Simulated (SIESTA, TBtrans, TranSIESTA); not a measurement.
# Transport through 1 layer of Au in Mo(100), on the host's in-plane sites, first of a series, part 2 of 3

Aim: the trend of the conductance over a series that starts from 1 layer of Au in Mo(100), on the host's in-plane sites. The current runs along the third cell vector; the first and last atoms are layers of the leads.

SIESTA 5.4.2, TranSIESTA 5.4.2 and TBtrans 5.4.2; PBEsol, numerical atomic orbitals (SZP), PseudoDojo norm-conserving files converted to PSML; Green functions with half-infinite leads (the session's first sound run).

So far. Step 2 (The electrode): SIESTA lists orbital radii in bohr. The longest on the lead's atoms, 7.70 bohr, is 4.08 Å, so two such orbitals overlap up to 8.15 Å; the nearest atoms of layers two apart are 8.21 Å apart. The projectors of the pseudopotentials let the Hamiltonian reach a little farther than the overlap. Step 3 (The junction at zero bias, 14 atoms, case layers 1): The open region is not held to a fixed charge; it ends 9.0e-4 electron over neutrality, which is small.

**4. Transmission at zero bias, 14 atoms, case layers 1**

This step: PBEsol, numerical atomic orbitals (SZP), PseudoDojo norm-conserving files converted to PSML; open system by non-equilibrium Green functions (TBtrans 5.4.2).

T(E) comes from the Green function of the saved Hamiltonian with both leads attached, energy by energy.

Input file TBT.fdf:

```
TS.Voltage 0 eV
%block TBT.k
  16 0 0 0.0
  0 16 0 0.0
  0 0 1 0.0
%endblock TBT.k
%block TBT.Contour.line
  from -1.02 eV to 1.02 eV
  delta 0.04 eV
  method mid-rule
%endblock TBT.Contour.line
TBT.T.Bulk true
TBT.DOS.Gf true
TBT.T.Eig 0
TBT.Elecs.Eta 0.0001 eV
%include DEV.fdf
```

Command:

```console
OMP_NUM_THREADS=1 mpirun -n 4 tbtrans TBT.fdf > s0.tbt0.out
```

The log of the run:

```text
[set-up: chosen lines alone; mixer, timer, moment and ruler lines and repeats of a warning are left out throughout]
                           *  WELCOME TO TBtrans  *
reinit: Reading from file TBT.fdf
reinit: System Label: DEV
tbt: Number of transport k-points = 130
tbt: Electronic temperature (reference)             =  300.0000 K
tbt: No applied bias
tbt:           >> Electrodes <<
tbt: >> Left
tbt:   Chemical shift                               =    0.000000 eV
tbt:   Electronic temperature                       =  300.000000 K
tbt:   Electrode self-energy imaginary Eta          =  0.1000E-03 eV
tbt: >> Right
tbt:   Chemical shift                               =    0.000000 eV
tbt:   Electronic temperature                       =  300.000000 K
tbt:   Electrode self-energy imaginary Eta          =  0.1000E-03 eV
ts:              >> TBtrans contour <<
 Left principal cell is perfect!
 Right principal cell is perfect!
Region (6): [A]-device
  [ 5 -- 10 ]
  [ 1 -- 4 ]
  [ 5 -- 8 ]
  [ 11 -- 14 ]
  [ 7 -- 10 ]
Region (3): [TRI] device region
tbt: [memory] sum of electrode and sparse: 4.362 MB
tbt: Estimated file size of DEV.TBT.nc: 4.687 MB
[...]
Currents (ensure entire Fermi function window):
Left -> Right, V [V] / I [A]:  0.00000     V /  0.00000     A
Left -> Right, V [V] / P [W]:  0.00000     V /  0.00000     W
```

It took 15 s on 4 MPI ranks of AMD EPYC 9B45 (Zen 5), shared host; peak memory 0.19 GiB.

Numbers from this step:

```
transmission at the Fermi level : 0.6533
open channels of the lead       : 1.679
conductance                     : 0.6364 G₀
conductance per area            : 4.94e14 S/m²
```

One spin. The transmission by energy, zero at the Fermi level:

energy (eV), transmission and a bar from the least value:
```
   -1.000      0.932 ##############################
   -0.960      0.919 #############################
   -0.880      0.873 ##########################
   -0.840      0.863 #########################
   -0.800      0.858 #########################
   -0.720      0.785 ###################
   -0.680      0.656 ##########
   -0.640      0.642 #########
   -0.560      0.637 ########
   -0.520      0.626 ########
   -0.440      0.582 ####
   -0.400      0.574 ####
   -0.360      0.582 ####
   -0.280      0.554 ##
   -0.240      0.523 
   -0.200      0.531 #
   -0.120      0.596 #####
   -0.080      0.597 #####
   -0.040      0.618 #######
    0.000      0.653 ##########
    0.040      0.648 #########
    0.080      0.632 ########
    0.120      0.644 #########
    0.200      0.567 ###
    0.240      0.587 #####
    0.280      0.601 ######
    0.320      0.632 ########
    0.360      0.620 #######
    0.400      0.586 #####
    0.440      0.590 #####
    0.520      0.583 ####
    0.560      0.587 #####
    0.600      0.596 #####
    0.640      0.577 ####
    0.680      0.578 ####
    0.720      0.584 #####
    0.800      0.619 #######
    0.840      0.692 ############
    0.880      0.708 ##############
    0.920      0.723 ###############
    0.960      0.684 ############
    1.000      0.642 #########
```

At the mean Fermi level; k in fractions of b1, b2. Transmission by k, the first 40 of 130 rows:

```tsv
k1	k2	weight	t
-0.4375	0	0.007812	1.593
-0.375	0	0.007812	1.698
-0.3125	0	0.007812	0.8796
-0.25	0	0.007812	0.354
-0.1875	0	0.007812	0.4167
-0.125	0	0.007812	0.7097
-0.0625	0	0.007812	0.988
0	0	0.003906	1.347
0.5	0	0.003906	1.64
-0.4375	0.0625	0.007812	1.592
-0.375	0.0625	0.007812	1.275
-0.3125	0.0625	0.007812	0.8273
-0.25	0.0625	0.007812	1.034
-0.1875	0.0625	0.007812	0.5139
-0.125	0.0625	0.007812	0.582
-0.0625	0.0625	0.007812	0.9115
0	0.0625	0.007812	0.988
0.0625	0.0625	0.007812	0.9115
0.125	0.0625	0.007812	0.582
0.1875	0.0625	0.007812	0.5139
0.25	0.0625	0.007812	1.034
0.3125	0.0625	0.007812	0.8273
0.375	0.0625	0.007812	1.275
0.4375	0.0625	0.007812	1.592
0.5	0.0625	0.007812	1.655
-0.4375	0.125	0.007812	1.452
-0.375	0.125	0.007812	0.8741
-0.3125	0.125	0.007812	2.08e-6
-0.25	0.125	0.007812	0.6702
-0.1875	0.125	0.007812	0.5766
-0.125	0.125	0.007812	0.4852
-0.0625	0.125	0.007812	0.582
0	0.125	0.007812	0.7097
0.0625	0.125	0.007812	0.582
0.125	0.125	0.007812	0.4852
0.1875	0.125	0.007812	0.5766
0.25	0.125	0.007812	0.6702
0.3125	0.125	0.007812	2.08e-6
0.375	0.125	0.007812	0.8741
0.4375	0.125	0.007812	1.452
```

Mulliken DOS an atom, one spin over height of the atomic layer and energy from the Fermi level.

Values in states/eV, 22 rows by 6 columns, each cell a mean:
```
0.71 0.57 0.10 0.56 0.62 0.86
0.64 0.62 0.12 0.61 0.57 0.81
0.59 0.68 0.15 0.67 0.53 0.71
0.47 0.54 0.11 0.53 0.42 0.56
0.44 0.59 0.15 0.57 0.41 0.55
0.37 0.54 0.11 0.52 0.34 0.52
0.32 0.50 0.11 0.48 0.30 0.48
0.33 0.62 0.17 0.61 0.31 0.45
0.25 0.44 0.12 0.44 0.24 0.33
0.24 0.49 0.14 0.48 0.23 0.33
0.29 0.66 0.23 0.65 0.28 0.36
0.23 0.53 0.17 0.53 0.23 0.26
0.22 0.52 0.15 0.51 0.22 0.25
0.29 0.73 0.22 0.73 0.29 0.25
0.29 0.73 0.25 0.73 0.29 0.22
0.26 0.64 0.21 0.64 0.25 0.22
0.28 0.56 0.19 0.56 0.27 0.21
0.29 0.83 0.32 0.82 0.28 0.19
0.32 0.91 0.34 0.90 0.31 0.23
0.30 0.65 0.24 0.64 0.29 0.23
0.29 0.48 0.19 0.47 0.29 0.22
0.31 0.42 0.19 0.42 0.31 0.23
```
Columns: height of the atomic layer (Å) from 7.11 to 15.2; rows upwards: energy from the Fermi level (eV) from -1 to 1.

One spin. Table of open channels of the lead by energy, zero at the Fermi level:

```tsv
energy (eV)	open channels of the lead
-1.000	1.82
-0.920	1.79
-0.800	1.76
-0.720	1.69
-0.600	1.57
-0.520	1.62
-0.440	1.54
-0.320	1.57
-0.240	1.57
-0.160	1.60
-0.040	1.68
0.000	1.68
0.040	1.73
0.160	1.71
0.240	1.88
0.320	2.01
0.440	2.35
0.520	2.38
0.600	2.37
0.720	2.51
0.800	2.56
0.920	2.94
1.000	2.87
```

One spin; device region. The density of states, device by energy, zero at the Fermi level; read off at these points:

```tsv
energy (eV)	density of states, device (states/eV)
-1.000	1.87
-0.920	1.87
-0.800	2.28
-0.720	3.24
-0.640	4.49
-0.600	1.97
-0.520	2.03
-0.440	1.98
-0.320	2.85
-0.240	2.01
-0.200	3.35
-0.160	1.72
-0.040	1.69
0.000	2.07
0.040	1.75
0.080	3.60
0.160	1.69
0.240	1.96
0.320	2.94
0.440	2.28
0.520	2.36
0.600	3.02
0.720	2.75
0.800	3.54
0.920	3.40
1.000	3.44
```

The conductance is 0.636 G0. By hand: With G0 = 2e²/h = 77.48 µS, G = 0.636 × 77.48 µS = 49.3 µS, a resistance of 20.3 kΩ a cell. Per area that is a resistance of 0.00203 Ω µm², or 1.26 fΩ m² once the contact resistance of the lead's 1.691 channels (thermal mean) is taken off.

**5. Self-consistent junction, 0 V, 14 atoms, case layers 2**

This step: PBEsol, numerical atomic orbitals (SZP), PseudoDojo norm-conserving files converted to PSML; open system by non-equilibrium Green functions (TranSIESTA 5.4.2).

System of this step: 2 layers of Au in Mo(100), on the host's in-plane sites. The cell holds 14 atoms: 12 Mo and 2 Au. Cell: a = 3.160 Å, b = 3.160 Å, c = 22.591 Å, α = 90.0°, β = 90.0°, γ = 90.0°. Regions: left electrode layer, 4 atoms (4 Mo); scattering region, 6 atoms (4 Mo and 2 Au); right electrode layer, 4 atoms (4 Mo). The structure's axis is c.

Changed here: layers 2.

Input file DEV.fdf:

```
SystemLabel DEV
NumberOfAtoms 14
NumberOfSpecies 2
%block ChemicalSpeciesLabel
  1 42 Mo
  2 79 Au
%endblock ChemicalSpeciesLabel
LatticeConstant 1.0 Ang
%block LatticeVectors
  3.160000 0.000000 0.000000
  0.000000 3.160000 0.000000
  0.000000 0.000000 22.590814
%endblock LatticeVectors
AtomicCoordinatesFormat Ang
%block AtomicCoordinatesAndAtomicSpecies
  0.000000 0.000000 0.790000 1
  1.580000 1.580000 2.370000 1
  0.000000 0.000000 3.950000 1
  1.580000 1.580000 5.530000 1
  0.000000 0.000000 7.110000 1
  1.580000 1.580000 8.690000 1
  0.000000 0.000000 10.387704 2
  1.580000 1.580000 12.203111 2
  0.000000 0.000000 13.900814 1
  1.580000 1.580000 15.480814 1
  0.000000 0.000000 17.060814 1
  1.580000 1.580000 18.640814 1
  0.000000 0.000000 20.220814 1
  1.580000 1.580000 21.800814 1
%endblock AtomicCoordinatesAndAtomicSpecies
XC.Functional GGA
XC.Authors PBEsol
PAO.BasisSize SZP
PAO.EnergyShift 0.01 Ry
PAO.SplitNorm 0.15
Mesh.Cutoff 300 Ry
ElectronicTemperature 300 K
Spin non-polarized
MaxSCFIterations 200
SCF.MustConverge true
SCF.DM.Tolerance 0.002
SCF.H.Tolerance 0.03 eV
TS.SCF.DM.Tolerance 0.0001
TS.SCF.H.Tolerance 2.205e-04 Ry
SCF.Mixer.Method Pulay
SCF.Mixer.Weight 0.05
SCF.Mixer.History 10
WriteMullikenPop 1
%block kgrid.MonkhorstPack
  8 0 0 0.0
  0 8 0 0.0
  0 0 2 0.0
%endblock kgrid.MonkhorstPack
%block TS.Elecs
  Left
  Right
%endblock TS.Elecs
%block TS.Elec.Left
  HS ELEC.TSHS
  DM-init bulk
  chemical-potential Left
  semi-inf-direction -A3
  electrode-position 1
  bulk true
  Eta 0.0001 eV
  Out-of-core true
  tbt.Out-of-core false
%endblock TS.Elec.Left
%block TS.Elec.Right
  HS ELEC.TSHS
  DM-init bulk
  chemical-potential Right
  semi-inf-direction +A3
  electrode-position end -1
  bulk true
  Eta 0.0001 eV
  Out-of-core true
  tbt.Out-of-core false
%endblock TS.Elec.Right
%block TS.ChemPots
  Left
  Right
%endblock TS.ChemPots
%block TS.ChemPot.Left
  mu V/2
  contour.eq
    begin
      C-Left
      T-Left
    end
%endblock TS.ChemPot.Left
%block TS.Contour.C-Left
  part circle
  from -130.0 eV + V/2 to -10 kT + V/2
  points 40
  method g-legendre
%endblock TS.Contour.C-Left
%block TS.Contour.T-Left
  part tail
  from prev to inf
  points 10
  method g-fermi
%endblock TS.Contour.T-Left
%block TS.ChemPot.Right
  mu -V/2
  contour.eq
    begin
      C-Right
      T-Right
    end
%endblock TS.ChemPot.Right
%block TS.Contour.C-Right
  part circle
  from -130.0 eV - V/2 to -10 kT - V/2
  points 40
  method g-legendre
%endblock TS.Contour.C-Right
%block TS.Contour.T-Right
  part tail
  from prev to inf
  points 10
  method g-fermi
%endblock TS.Contour.T-Right
TS.Elecs.Neglect.Principal true
TS.Contours.Eq.Pole 2.5 eV
%block TS.Contours.nEq
  neq
%endblock TS.Contours.nEq
%block TS.Contour.nEq.neq
  part line
  from -|V|/2 - 5 kT to |V|/2 + 5 kT
  delta 0.02 eV
  method mid-rule
%endblock TS.Contour.nEq.neq
Diag.ParallelOverK true
SaveElectrostaticPotential true
DM.UseSaveDM true
SolutionMethod transiesta
TS.Voltage 0 eV
TS.SCF.dQ.Converge false
TS.Contours.nEq.Eta 0.005 eV
```

Command:

```console
OMP_NUM_THREADS=1 mpirun -n 4 siesta DEV.fdf > s1.scf0.out
```

The log of the run:

```text
[...]
initatomlists: Number of atoms, orbitals, and projectors:     14   182   266
siesta: k-grid: Number of k-points = 77
ts: Voltage                                         =    0.0000 Volts
Attempting to read DM, EDM from TSDE file... Failed...
Attempting to read DM from file... Failed...
InitMesh: MESH = 36 x 36 x 240 = 311040
[...]
iscf     Eharris(eV)        E_KS(eV)     FreeEng(eV)     dDmax    Ef(eV) dHmax(eV)
[...]
ts-scf:   12   -37596.913956   -37596.528915   -37596.528915  0.000844 -3.709145  0.042253
[...]
ts-scf:   14   -37596.568456   -37596.577544   -37596.577544  0.000102 -3.709145  0.002705
ts-q:    92.952    54.871     1.088    54.871     1.088 -0.564E-03
ts-scf:   15   -37596.570451   -37596.574039   -37596.574039  0.000062 -3.709145  0.001815
[...]
SCF Convergence by DM+H criterion
max |DM_out - DM_in|         :     0.0000624104
max |H_out - H_in|      (eV) :     0.0018151736
     Q(TS) - Q(dev)          :    -0.0005643830
SCF cycle converged after 15 iterations
Total charge                  [Q]  :    205.99944
Excess charge                [dQ]  : -5.64383E-04
siesta:         Total =  -30954.892748
siesta:         Fermi =      -3.709145
Job completed
```

Run time: 40 s. Hardware: 4 MPI ranks; peak memory 0.93 GiB.

The open region is not held to a fixed charge; it ends 5.6e-4 electron under neutrality, which is small.

**6. Transmission at zero bias, 14 atoms, case layers 2**

This step: PBEsol, numerical atomic orbitals (SZP), PseudoDojo norm-conserving files converted to PSML; open system by non-equilibrium Green functions (TBtrans 5.4.2).

TBT.fdf is that of step 4.

Command:

```console
OMP_NUM_THREADS=1 mpirun -n 4 tbtrans TBT.fdf > s1.tbt0.out
```

The log of the run:

```text
[set-up: chosen lines alone; mixer, timer, moment and ruler lines and repeats of a warning are left out throughout]
                           *  WELCOME TO TBtrans  *
reinit: Reading from file TBT.fdf
reinit: System Label: DEV
tbt: Number of transport k-points = 130
tbt: Electronic temperature (reference)             =  300.0000 K
tbt: No applied bias
tbt:           >> Electrodes <<
tbt: >> Left
tbt:   Chemical shift                               =    0.000000 eV
tbt:   Electronic temperature                       =  300.000000 K
[...]
tbt:   Chemical shift                               =    0.000000 eV
tbt:   Electronic temperature                       =  300.000000 K
tbt:   Electrode self-energy imaginary Eta          =  0.1000E-03 eV
ts:              >> TBtrans contour <<
 Left principal cell is perfect!
 Right principal cell is perfect!
Region (6): [A]-device
  [ 5 -- 10 ]
  [ 1 -- 4 ]
  [ 5 -- 8 ]
  [ 11 -- 14 ]
  [ 7 -- 10 ]
Region (3): [TRI] device region
tbt: [memory] sum of electrode and sparse: 4.240 MB
tbt: Estimated file size of DEV.TBT.nc: 4.686 MB
[...]
Currents (ensure entire Fermi function window):
Left -> Right, V [V] / I [A]:  0.00000     V /  0.00000     A
Left -> Right, V [V] / P [W]:  0.00000     V /  0.00000     W
```

The job ended after 15 s (4 MPI ranks; peak memory 0.19 GiB).

One spin. The transmission by energy, zero at the Fermi level:

```tsv
energy (eV)	transmission
-1.000	0.661
-0.960	0.665
-0.880	0.634
-0.840	0.639
-0.800	0.606
-0.720	0.607
-0.680	0.549
-0.640	0.512
-0.560	0.506
-0.520	0.485
-0.440	0.437
-0.400	0.488
-0.360	0.477
-0.280	0.448
-0.240	0.471
-0.200	0.467
-0.120	0.492
-0.080	0.483
-0.040	0.456
0.000	0.459
0.040	0.464
0.080	0.467
0.120	0.476
0.200	0.425
0.240	0.425
0.280	0.431
0.360	0.502
0.400	0.518
0.440	0.573
0.480	0.598
0.520	0.582
0.560	0.564
0.640	0.541
0.680	0.541
0.720	0.546
0.800	0.535
0.840	0.529
0.880	0.489
0.960	0.431
1.000	0.374
```

The conductance is 0.462 G0, 27 % under that of the case layers 1. Per area that is a resistance of 0.00279 Ω µm², or 2.03 fΩ m² once the contact resistance of the lead's 1.691 channels (thermal mean) is taken off.

**7. Self-consistent junction, 0 V, 16 atoms, case layers 3**

This step: PBEsol, numerical atomic orbitals (SZP), PseudoDojo norm-conserving files converted to PSML; open system by non-equilibrium Green functions (TranSIESTA 5.4.2).

System of this step: 3 layers of Au in Mo(100), on the host's in-plane sites. The cell holds 16 atoms: 13 Mo and 3 Au. Its edges and angles: a = 3.160 Å, b = 3.160 Å, c = 25.986 Å, α = 90.0°, β = 90.0°, γ = 90.0°. Regions: left electrode layer, 4 atoms (4 Mo); scattering region, 8 atoms (5 Mo and 3 Au); right electrode layer, 4 atoms (4 Mo). The structure's axis is c.

Changed here: layers 3.

Changes to DEV.fdf since step 5:

```diff
@@ -1,3 +1,3 @@
 SystemLabel DEV
-NumberOfAtoms 14
+NumberOfAtoms 16
 NumberOfSpecies 2
@@ -11,3 +11,3 @@
   0.000000 3.160000 0.000000
-  0.000000 0.000000 22.590814
+  0.000000 0.000000 25.986221
 %endblock LatticeVectors
@@ -23,8 +23,10 @@
   1.580000 1.580000 12.203111 2
-  0.000000 0.000000 13.900814 1
-  1.580000 1.580000 15.480814 1
-  0.000000 0.000000 17.060814 1
-  1.580000 1.580000 18.640814 1
-  0.000000 0.000000 20.220814 1
-  1.580000 1.580000 21.800814 1
+  0.000000 0.000000 14.018518 2
+  1.580000 1.580000 15.716221 1
+  0.000000 0.000000 17.296221 1
+  1.580000 1.580000 18.876221 1
+  0.000000 0.000000 20.456221 1
+  1.580000 1.580000 22.036221 1
+  0.000000 0.000000 23.616221 1
+  1.580000 1.580000 25.196221 1
 %endblock AtomicCoordinatesAndAtomicSpecies
```

Command:

```console
OMP_NUM_THREADS=1 mpirun -n 4 siesta DEV.fdf > s2.scf0.out
```

The log of the run:

```text
[...]
initatomlists: Number of atoms, orbitals, and projectors:     16   208   309
siesta: k-grid: Number of k-points = 77
ts: Voltage                                         =    0.0000 Volts
Attempting to read DM, EDM from TSDE file... Failed...
Attempting to read DM from file... Failed...
InitMesh: MESH = 36 x 36 x 288 = 373248
[...]
iscf     Eharris(eV)        E_KS(eV)     FreeEng(eV)     dDmax    Ef(eV) dHmax(eV)
[...]
ts-scf:   25   -43517.442240   -43517.443314   -43517.443314  0.000068 -3.706550  0.003878
[...]
ts-scf:   27   -43517.423434   -43517.430586   -43517.430586  0.000125 -3.706550  0.001315
ts-q:   125.928    54.871     1.082    54.871     1.119 -0.505E-03
ts-scf:   28   -43517.424287   -43517.427434   -43517.427434  0.000042 -3.706550  0.001617
[...]
SCF Convergence by DM+H criterion
max |DM_out - DM_in|         :     0.0000418162
max |H_out - H_in|      (eV) :     0.0016170524
     Q(TS) - Q(dev)          :    -0.0005054967
SCF cycle converged after 28 iterations
Total charge                  [Q]  :    238.99949
Excess charge                [dQ]  : -5.05497E-04
siesta:         Total =  -36875.746143
siesta:         Fermi =      -3.706550
Job completed
```

Wall time 69 s (4 MPI ranks); peak memory 0.98 GiB.

The open region is not held to a fixed charge; it ends 5.1e-4 electron under neutrality, which is small.

**8. T(E) at 0 V, 16 atoms, case layers 3**

This step: PBEsol, numerical atomic orbitals (SZP), PseudoDojo norm-conserving files converted to PSML; open system by non-equilibrium Green functions (TBtrans 5.4.2).

TBT.fdf is that of step 6.

Command:

```console
OMP_NUM_THREADS=1 mpirun -n 4 tbtrans TBT.fdf > s2.tbt0.out
```

The log of the run:

```text
[set-up: chosen lines alone; mixer, timer, moment and ruler lines and repeats of a warning are left out throughout]
                           *  WELCOME TO TBtrans  *
reinit: Reading from file TBT.fdf
reinit: System Label: DEV
tbt: Number of transport k-points = 130
tbt: Electronic temperature (reference)             =  300.0000 K
tbt: No applied bias
tbt:           >> Electrodes <<
tbt: >> Left
tbt:   Chemical shift                               =    0.000000 eV
tbt:   Electronic temperature                       =  300.000000 K
[...]
tbt:   Chemical shift                               =    0.000000 eV
tbt:   Electronic temperature                       =  300.000000 K
tbt:   Electrode self-energy imaginary Eta          =  0.1000E-03 eV
ts:              >> TBtrans contour <<
 Left principal cell is perfect!
 Right principal cell is perfect!
Region (8): [A]-device
  [ 5 -- 12 ]
  [ 1 -- 4 ]
  [ 5 -- 8 ]
  [ 13 -- 16 ]
  [ 9 -- 12 ]
Region (2): [TRI] device region
tbt: [memory] sum of electrode and sparse: 4.619 MB
tbt: Estimated file size of DEV.TBT.nc: 5.344 MB
[...]
Currents (ensure entire Fermi function window):
Left -> Right, V [V] / I [A]:  0.00000     V /  0.00000     A
Left -> Right, V [V] / P [W]:  0.00000     V /  0.00000     W
```

Run time: 15 s. Hardware: 4 MPI ranks; peak memory 0.19 GiB.

One spin. The transmission by energy, zero at the Fermi level:

energy (eV), transmission and a bar from the least value:
```
   -1.000      0.517 ##############################
   -0.920      0.491 ###########################
   -0.800      0.513 ##############################
   -0.720      0.486 ##########################
   -0.600      0.427 ###################
   -0.520      0.407 ################
   -0.440      0.374 ############
   -0.400      0.401 ###############
   -0.320      0.356 #########
   -0.240      0.350 #########
   -0.160      0.314 ####
   -0.040      0.346 ########
    0.000      0.349 #########
    0.040      0.385 #############
    0.160      0.344 ########
    0.240      0.338 #######
    0.320      0.346 ########
    0.440      0.466 #######################
    0.480      0.473 ########################
    0.520      0.436 ####################
    0.600      0.373 ############
    0.720      0.346 ########
    0.800      0.300 ##
    0.880      0.327 ######
    0.920      0.310 ####
    1.000      0.282
```

The conductance is 0.358 G0, 0.56 times that of the case layers 1. Per area that is a resistance of 0.00360 Ω µm², or 2.84 fΩ m² once the contact resistance of the lead's 1.691 channels (thermal mean) is taken off.

[end of part 2 of 3]

[Logs are printed without paths, hosts, clocks, repeated set-up lines and the standing remarks that a program may print on its own settings, such as how far it seeks lower states.]

[Hosts, paths, dates, database ids (printed as entryN), source tags and the programs' standing remarks are cut or masked in the printed files.]

[The hand estimate by Mott's formula is printed only where it lies within 25 % of the full integral.]
